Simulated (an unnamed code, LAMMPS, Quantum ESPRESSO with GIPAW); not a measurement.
# Reading the 29Si spectrum of a model silicate glass

The model is a silicate glass of 27 atoms, Si6K6O15, relaxed by DFT. Its 29Si parameters were calculated by GIPAW (PBE, shifts against TMS).

Simulated spectrum: 29Si MAS at 20 kHz, 9.4 T (79.6 MHz), lines broadened by 4 ppm; rigid lattice, with dipolar and J couplings left out.

δ (ppm), intensity and a bar:
```
    -67.4       0.00 
    -68.9       0.00 
    -70.4       0.00 
    -71.9       0.00 
    -73.4       0.01 
    -74.8       0.01 
    -76.3       0.01 
    -77.8       0.02 
    -79.3       0.03 #
    -80.8       0.09 ###
    -82.3       0.28 ########
    -83.8       0.49 ###############
    -84.2       0.51 ###############
    -85.3       0.42 #############
    -86.8       0.26 ########
    -88.2       0.35 ###########
    -89.7       0.55 #################
    -91.2       0.57 #################
    -92.7       0.72 ######################
    -94.2       0.99 ##############################
    -94.5       1.00 ##############################
    -95.7       0.84 #########################
    -97.2       0.56 #################
    -98.7       0.59 ##################
    -99.9       0.64 ###################
   -100.2       0.64 ###################
   -101.7       0.63 ###################
   -103.1       0.54 ################
   -104.6       0.28 ########
   -106.1       0.09 ###
   -107.6       0.03 #
   -109.1       0.02 #
   -110.6       0.01 
   -112.1       0.01 
   -113.6       0.01 
   -115.1       0.01 
   -116.6       0.00 
   -118.0       0.00 
   -119.4       0.00
```

Well-separated maxima, weaker and overlapping ones left out (ppm: height): -84.2: 0.51, -94.5: 1.00, -99.9: 0.64.

```tsv
line	δ_iso (ppm)	span on the shift scale (ppm)
1	-84.1	153.4
2	-90.0	99.0
3	-94.1	98.3
4	-95.0	35.3
5	-99.4	98.2
6	-102.7	117.8
```

Which structural unit stands behind each line?

In the model: Q2: line 1; Q3: lines 2, 3, 5, 6; Q4: line 4. Some classes lie closer than the error of the calculation, or overlap, so these parameters alone don't settle every line.

```tsv
atom	surroundings	further	mean bond (Å)	bridge angle (°)	δ_iso (ppm)
Si1	Q2	next 2 Si	1.663	130	-84.1
Si2	Q3	next 3 Si	1.641	138	-90.0
Si6	Q3	next 3 Si	1.656	143	-94.1
Si5	Q4	next 4 Si	1.652	137	-95.0
Si3	Q3	next 3 Si	1.657	154	-99.4
Si4	Q3	next 3 Si	1.668	155	-102.7
```

The mean 29Si shift doesn't fall clearly at every step from Q2 to Q4 here (-12.4 and +1.5 ppm per bridge), as the usual order would have it; the classes hold few atoms. The shares of structural units belong to this one small cell, cooled at 20 K/ps, and are not those of a real glass. The k mesh (2×2×2, shifted) is coarse and was not converged for this cell. The reference line of 29Si has a scatter of 1.4 ppm.

Wall times in the study that this comes from, which may hold more runs than are used here (PBE, K2Si2O5, 27 atoms, k-mesh 2×2×2, cutoff 50 Ry), all on 8 MPI ranks of Arm Neoverse V1, shared host:

| program | run | wall time |
| --- | --- | --- |
| Quantum ESPRESSO | SCF | 2 min |
| Quantum ESPRESSO's gipaw.x | NMR shieldings | 22 min |

Each time is that of one step. Some steps read the files of earlier runs, which need not all be listed here.

[Logs are printed without paths, hosts, clocks, repeated set-up lines and the standing remarks that a program may print on its own settings, such as how far it seeks lower states.]

[Hosts, paths, dates, database ids (printed as entryN), source tags and the programs' standing remarks are cut or masked in the printed files.]

[Where a shifted k mesh is named, it is that of the shielding runs; field gradients and relaxations by the unnamed code can have run on the unshifted mesh.]

[This study's Quantum ESPRESSO runs used a patched development version (8.0dev).]
